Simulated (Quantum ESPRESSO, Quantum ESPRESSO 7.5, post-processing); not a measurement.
**graphene, 1 layer: parallel layout and speed**

Which layout of ranks, pools and threads suits graphene, 1 layer? The physics should not care; the clock does.

Main program and level: Quantum ESPRESSO 7.5; plane-wave DFT, PBE, SG15 norm-conserving pseudopotentials.

Report form: the programs' logs are mostly left out.

## (1) The structure

The cell holds 2 atoms: 2 C. Cell: a = 2.467 Å, b = 2.467 Å, c = 17.000 Å, α = 90.0°, β = 90.0°, γ = 120.0°. It derives from C. Vacuum lies along c.

## (2) SCF with pw.x: 4 ranks, 4 pools, 1 thread a rank

The first run is the reference of the series.

c0.in reads:

```
&control
  prefix = 'c0'
  outdir = './out'
  pseudo_dir = './pseudo'
  calculation = 'scf'
  tprnfor = .true.
/
&system
  ibrav = 0
  nat = 2
  ntyp = 1
  ecutwfc = 60
  ecutrho = 240
  occupations = 'smearing'
  smearing = 'fd'
  degauss = 0.004
  assume_isolated = 'esm'
  esm_bc = 'bc1'
/
&electrons
  conv_thr = 1e-07
  mixing_beta = 0.4
  electron_maxstep = 120
  mixing_mode = 'local-TF'
/
ATOMIC_SPECIES
  C   12.0110  C_ONCV_PBE-1.2.upf
CELL_PARAMETERS angstrom
  2.46700000000000 0.00000000000000 0.00000000000000
  -1.23350000000000 2.13648467113621 0.00000000000000
  0.00000000000000 0.00000000000000 17.00000000000000
ATOMIC_POSITIONS crystal
  C   0.666666666667 0.333333333333 0.000000000000
  C   0.333333333333 0.666666666667 0.000000000000
K_POINTS automatic
  12 12 1 0 0 0
```

Run with:

```sh
> OMP_NUM_THREADS=1 mpirun -n 4 pw.x -nk 4 -in c0.in > c0.out
```

Run time: 15 s. Hardware: 4 MPI ranks of Arm Neoverse V1, shared host; peak memory 0.26 GiB.

Read from the output:

| Item | Value |
| --- | --- |
| free energy | -310.2607 eV |
| energy at zero smearing | -310.2596 eV |
| Fermi energy | -4.254 eV |
| valence top, on the run's zero | -4.254 eV |
| conduction bottom, on the run's zero | -4.254 eV |
| gap by band count | 1.49e-9 eV |
| vacuum line at the lower end of the cell, over the Fermi level | 4.254 eV |
| vacuum line at the upper end of the cell, over the Fermi level | 4.254 eV |

Electrostatic potential energy of an electron; zero at the Fermi level. The potential energy, planar mean by z:

```csv
z (Å),"potential energy, planar mean (eV)"
-8,4.25
-7,4.25
-6,4.25
-5,4.25
-4,4.25
-3,4.25
-2,4.18
-1,1.84
0,-33.6
1,1.84
2,4.18
3,4.25
4,4.25
5,4.25
6,4.25
7,4.25
8,4.25
```

The program's own clock; routines nest. Time by routine:

| routine | wall time (s) | calls |
| --- | --- | --- |
| PWSCF | 14.57 | 1 |
| electrons | 14.29 | 1 |
| c_bands | 9.78 | 14 |
| cegterg | 7.68 | 73 |
| h_psi | 6.72 | 926 |
| vloc_psi | 6.3 | 926 |
| fftw | 6.18 | 8426 |
| mix_rho | 3.37 | 14 |
| ffts | 2.09 | 1509 |
| sum_band | 0.56 | 14 |
| v_of_rho | 0.51 | 15 |
| fft | 0.23 | 151 |
| init_run | 0.22 | 1 |
| add_vuspsi | 0.2 | 926 |

By band count these two levels touch or overlap: there is no gap, and they are no band edges.

The vacuum levels are read from the outermost 0.7 Å of the cell on either side.

The run needed 14 iterations to bring the estimated error under 1e-07 Ry.

Inside the slab this potential holds the local part of the pseudopotentials, which can be repulsive at the nuclei; only its value in the vacuum has a meaning of its own.

## (3) Ground state: 4 ranks, 2 pools, 1 thread a rank

c1.in is the input of step 2 with these lines changed:

```diff
@@ -1,3 +1,3 @@
 &control
-  prefix = 'c0'
+  prefix = 'c1'
   outdir = './out'
```

Run with:

```sh
> OMP_NUM_THREADS=1 mpirun -n 4 pw.x -nk 2 -in c1.in > c1.out
```

Run time: 13 s. Hardware: 4 MPI ranks; peak memory 0.22 GiB.

Numbers from this step:

| Quantity | Value |
| --- | --- |
| Fermi energy | -4.251 eV |
| valence top, on the run's zero | -4.251 eV |
| conduction bottom, on the run's zero | -4.251 eV |
| gap by band count | 3.37e-7 eV |
| vacuum line at the lower end of the cell, over the Fermi level | 4.251 eV |
| vacuum line at the upper end of the cell, over the Fermi level | 4.251 eV |

The program's own clock; routines nest. Time by routine:

```
     routine  wall time (s)  calls
       PWSCF          12.83      1
   electrons          12.52      1
     c_bands          10.09     14
     cegterg           8.72    145
       h_psi           7.61   1901
    vloc_psi           7.14   1901
        fftw           7.03  16806
     mix_rho           1.56     14
        ffts           0.88   1521
    sum_band           0.58     14
    init_run           0.26      1
    v_of_rho           0.24     15
h_psi:calbec           0.23   1901
      calbec           0.23   1941
```

By band count these two levels touch or overlap: there is no gap, and they are no band edges.

Counted from each run's own zero (the Fermi level), the vacuum level differs from the first run's by -3 meV.

## (4) Ground state: 4 ranks, 1 pool, 1 thread a rank

c2.in is the input of step 3 with these lines changed:

```diff
@@ -1,3 +1,3 @@
 &control
-  prefix = 'c1'
+  prefix = 'c2'
   outdir = './out'
```

Run with:

```sh
> OMP_NUM_THREADS=1 mpirun -n 4 pw.x -nk 1 -in c2.in > c2.out
```

The job ended after 12 s (4 MPI ranks; peak memory 0.2 GiB; 48 s of CPU time).

Numbers from this step:

| Item | Value |
| --- | --- |
| Fermi energy | -4.255 eV |
| valence top, on the run's zero | -4.255 eV |
| conduction bottom, on the run's zero | -4.255 eV |
| gap by band count | 2.21e-9 eV |
| vacuum line at the lower end of the cell, over the Fermi level | 4.255 eV |
| vacuum line at the upper end of the cell, over the Fermi level | 4.255 eV |

The program's own clock; routines nest. Time by routine:

```csv
routine,wall time (s),calls
PWSCF,11.49,1
electrons,11.26,1
c_bands,9.37,17
cegterg,9.25,336
h_psi,7.93,3799
vloc_psi,7.41,3799
fftw,7.39,33990
mix_rho,1.06,17
sum_band,0.68,17
ffts,0.57,1927
cdiaghg,0.34,3767
h_psi:calbec,0.27,3799
calbec,0.26,3875
add_vuspsi,0.19,3799
```

By band count these two levels touch or overlap: there is no gap, and they are no band edges.

Counted from each run's own zero (the Fermi level), the vacuum level differs from the first run's by +1 meV.

## (5) Self-consistent run: 2 ranks, 2 pools, 2 threads a rank

c3.in is the input of step 4 with these lines changed:

```diff
@@ -1,3 +1,3 @@
 &control
-  prefix = 'c2'
+  prefix = 'c3'
   outdir = './out'
```

Run with:

```sh
> OMP_NUM_THREADS=2 mpirun -n 2 pw.x -nk 2 -in c3.in > c3.out
```

Run time: 80 s. Hardware: 2 MPI ranks; peak memory 0.15 GiB.

This step gave:

* Fermi energy: -4.253 eV
* valence top, on the run's zero: -4.253 eV
* conduction bottom, on the run's zero: -4.253 eV
* vacuum line at the lower end of the cell, over the Fermi level: 4.253 eV
* vacuum line at the upper end of the cell, over the Fermi level: 4.253 eV

The program's own clock; routines nest. Time by routine:

```csv
routine,wall time (s),calls
PWSCF,79.81,1
electrons,78.95,1
c_bands,71.7,14
cegterg,61.24,144
fftw,60.6,16098
h_psi,59.83,1810
vloc_psi,58.06,1810
sum_band,4.32,14
mix_rho,2.33,14
h_psi:calbec,1.3,1810
calbec,1.3,1850
ffts,1.28,1471
init_run,0.76,1
wfcinit,0.62,1
```

By band count these two levels touch or overlap: there is no gap, and they are no band edges.

Counted from each run's own zero (the Fermi level), the vacuum level differs from the first run's by -1 meV.

## (6) SCF with pw.x: 2 ranks, 1 pool, 2 threads a rank

c4.in is the input of step 5 with these lines changed:

```diff
@@ -1,3 +1,3 @@
 &control
-  prefix = 'c3'
+  prefix = 'c4'
   outdir = './out'
```

Run with:

```sh
> OMP_NUM_THREADS=2 mpirun -n 2 pw.x -nk 1 -in c4.in > c4.out
```

Elapsed: 16 s, on 2 MPI ranks; peak memory 0.14 GiB; 47 s of CPU time.

Read from the output:

| Quantity | Value |
| --- | --- |
| gap by band count | 2.84e-8 eV |

The program's own clock; routines nest. Time by routine:

```csv
routine,wall time (s),calls
PWSCF,15.3,1
electrons,14.9,1
c_bands,12.73,13
cegterg,12.56,257
h_psi,10.68,3509
vloc_psi,9.94,3509
fftw,9.13,30830
mix_rho,1.16,13
sum_band,0.8,13
ffts,0.61,1395
h_psi:calbec,0.37,3509
calbec,0.37,3585
cdiaghg,0.35,3480
init_run,0.32,1
```

By band count these two levels touch or overlap: there is no gap, and they are no band edges.

Counted from each run's own zero (the Fermi level), the vacuum level differs from the first run's by -1 meV.

## (7) Self-consistent run: 1 rank, 1 pool, 4 threads a rank

c5.in is the input of step 6 with these lines changed:

```diff
@@ -1,3 +1,3 @@
 &control
-  prefix = 'c4'
+  prefix = 'c5'
   outdir = './out'
```

Run with:

```sh
> OMP_NUM_THREADS=4 pw.x -nk 1 -in c5.in > c5.out
```

It took 3.5 min on 1 MPI rank; peak memory 0.09 GiB.

Numbers from this step:

```
Fermi energy                                                   : -4.255 eV
valence top, on the run's zero                                 : -4.255 eV
conduction bottom, on the run's zero                           : -4.255 eV
gap by band count                                              : 1.00e-7 eV
vacuum line at the lower end of the cell, over the Fermi level : 4.255 eV
vacuum line at the upper end of the cell, over the Fermi level : 4.255 eV
```

The program's own clock; routines nest. Time by routine:

```csv
routine,wall time (s),calls
PWSCF,206.7,1
electrons,204.5,1
fftw,193.2,30636
c_bands,189.6,13
cegterg,189.3,257
h_psi,187.6,3618
vloc_psi,183.8,3618
sum_band,12.91,13
h_psi:calbec,3.04,3618
calbec,3.04,3694
init_run,2.04,1
wfcinit,1.87,1
mix_rho,1.62,13
ffts,0.76,1391
```

By band count these two levels touch or overlap: there is no gap, and they are no band edges.

Counted from each run's own zero (the Fermi level), the vacuum level differs from the first run's by +1 meV.

## (8) SCF with pw.x: 2 ranks, 2 pools, 1 thread a rank

c6.in is the input of step 7 with these lines changed:

```diff
@@ -1,3 +1,3 @@
 &control
-  prefix = 'c5'
+  prefix = 'c6'
   outdir = './out'
```

Run with:

```sh
> OMP_NUM_THREADS=1 mpirun -n 2 pw.x -nk 2 -in c6.in > c6.out
```

Wall time 24 s (2 MPI ranks); peak memory 0.15 GiB.

Numbers from this step:

* Fermi energy: -4.253 eV
* valence top, on the run's zero: -4.253 eV
* conduction bottom, on the run's zero: -4.253 eV
* gap by band count: 3.79e-8 eV
* vacuum line at the lower end of the cell, over the Fermi level: 4.253 eV
* vacuum line at the upper end of the cell, over the Fermi level: 4.253 eV

The program's own clock; routines nest. Time by routine:

```
     routine  wall time (s)  calls
       PWSCF          23.71      1
   electrons          23.33      1
     c_bands          18.18     14
     cegterg          15.29    144
       h_psi          13.31   1804
    vloc_psi          12.44   1804
        fftw          12.15  16080
     mix_rho           3.46     14
        ffts           2.11   1471
    sum_band            1.1     14
    v_of_rho           0.52     15
  add_vuspsi           0.41   1804
h_psi:calbec            0.4   1804
      calbec            0.4   1844
```

By band count these two levels touch or overlap: there is no gap, and they are no band edges.

Counted from each run's own zero (the Fermi level), the vacuum level differs from the first run's by -1 meV.

## (9) Ground state: 1 rank, 1 pool, 1 thread a rank

c7.in is the input of step 8 with these lines changed:

```diff
@@ -1,3 +1,3 @@
 &control
-  prefix = 'c6'
+  prefix = 'c7'
   outdir = './out'
```

Run with:

```sh
> OMP_NUM_THREADS=1 pw.x -nk 1 -in c7.in > c7.out
```

Elapsed: 36 s, on 1 MPI rank; peak memory 0.09 GiB.

Read from the output:

* Fermi energy: -4.255 eV
* valence top, on the run's zero: -4.255 eV
* conduction bottom, on the run's zero: -4.255 eV
* gap by band count: 9.65e-8 eV
* vacuum line at the lower end of the cell, over the Fermi level: 4.255 eV
* vacuum line at the upper end of the cell, over the Fermi level: 4.255 eV

The program's own clock; routines nest. Time by routine:

```
     routine  wall time (s)  calls
       PWSCF          35.71      1
   electrons          35.14      1
     c_bands           29.6     13
     cegterg          29.29    257
       h_psi          25.42   3583
    vloc_psi          23.75   3583
        fftw          23.05  30574
     mix_rho           3.24     13
        ffts           1.99   1391
    sum_band           1.83     13
  add_vuspsi           0.78   3583
h_psi:calbec           0.77   3583
      calbec           0.77   3659
    v_of_rho           0.49     14
```

By band count these two levels touch or overlap: there is no gap, and they are no band edges.

Counted from each run's own zero (the Fermi level), the vacuum level differs from the first run's by +1 meV.

## (10) The series side by side

All levels:

```
                             level  vacuum level over the Fermi level (eV)  its change from the first (meV)  energy from the first (meV an atom)  SCF iterations  wall time (s)  peak memory (GiB)  CPU time (s)
 4 ranks, 4 pools, 1 thread a rank                                   4.254                                0                                    0              14           15.1               0.26         60.12
 4 ranks, 2 pools, 1 thread a rank                                   4.251                             -3.4                             0.001497              14          13.37               0.22         53.16
  4 ranks, 1 pool, 1 thread a rank                                   4.255                              0.7                              5.44e-4              17          12.02                0.2         47.82
2 ranks, 2 pools, 2 threads a rank                                   4.253                             -0.8                                    0              14          80.34               0.15         181.2
 2 ranks, 1 pool, 2 threads a rank                                   4.253                             -0.8                              2.04e-4              13          15.84               0.14         46.52
  1 rank, 1 pool, 4 threads a rank                                   4.255                              0.6                              2.72e-4              13          207.2               0.09         339.4
 2 ranks, 2 pools, 1 thread a rank                                   4.253                             -0.9                                    0              14          24.25               0.15         48.37
   1 rank, 1 pool, 1 thread a rank                                   4.255                              0.9                              2.72e-4              13          36.17               0.09         36.11
```

## (11) The arithmetic

Efficiency = (t₁ n₁)/(t₂ n₂) an iteration = (36.2/13 × 1) / (12.0/17 × 4) = 0.98.

## (12) Results

| Property | Result |
| --- | --- |
| fastest | 4 ranks, 1 pool, 1 thread a rank: 12 s, 17 iterations |
| slowest that converged | 1 rank, 1 pool, 4 threads a rank: 3.5 min, 13 iterations |
| largest change of the vacuum level | 3 meV |

What this shows: The fastest choice is 4 ranks, 1 pool, 1 thread a rank: 12 s, 17 iterations. From 1 to 4 cores the time an iteration falls from 2.8 to 0.71 s, a parallel efficiency of 98 % by this measure and of 75 % in wall time; iterations differ in number and cost. On all 4 cores the layouts span 0.71 s (4 ranks, 1 pool, 1 thread a rank) to 16 s an iteration (1 rank, 1 pool, 4 threads a rank), and 0.09 to 0.26 GiB. Some layouts with several threads a rank ran hardly faster than one core, or slower; the cause (binding, or neighbours on the host) was not examined. The vacuum level differs by up to 4 meV between layouts, the slack that the SCF threshold leaves. Iteration counts run from 13 to 17 with the layout alone. The times come from a shared host and are rough. Peak memory is sampled during the run and can miss the peak. The geometry is as built, not relaxed.

[Logs are printed without paths, hosts, clocks, repeated set-up lines and the standing remarks that a program may print on its own settings, such as how far it seeks lower states.]

[Hosts, paths, dates, database ids (printed as entryN), source tags and the programs' standing remarks are cut or masked in the printed files.]

[Maps of the electrostatic potential energy from the unnamed code leave out the sawtooth potential of an applied field or a dipole correction, so their vacuum need not be flat; planar profiles and work functions include it.]
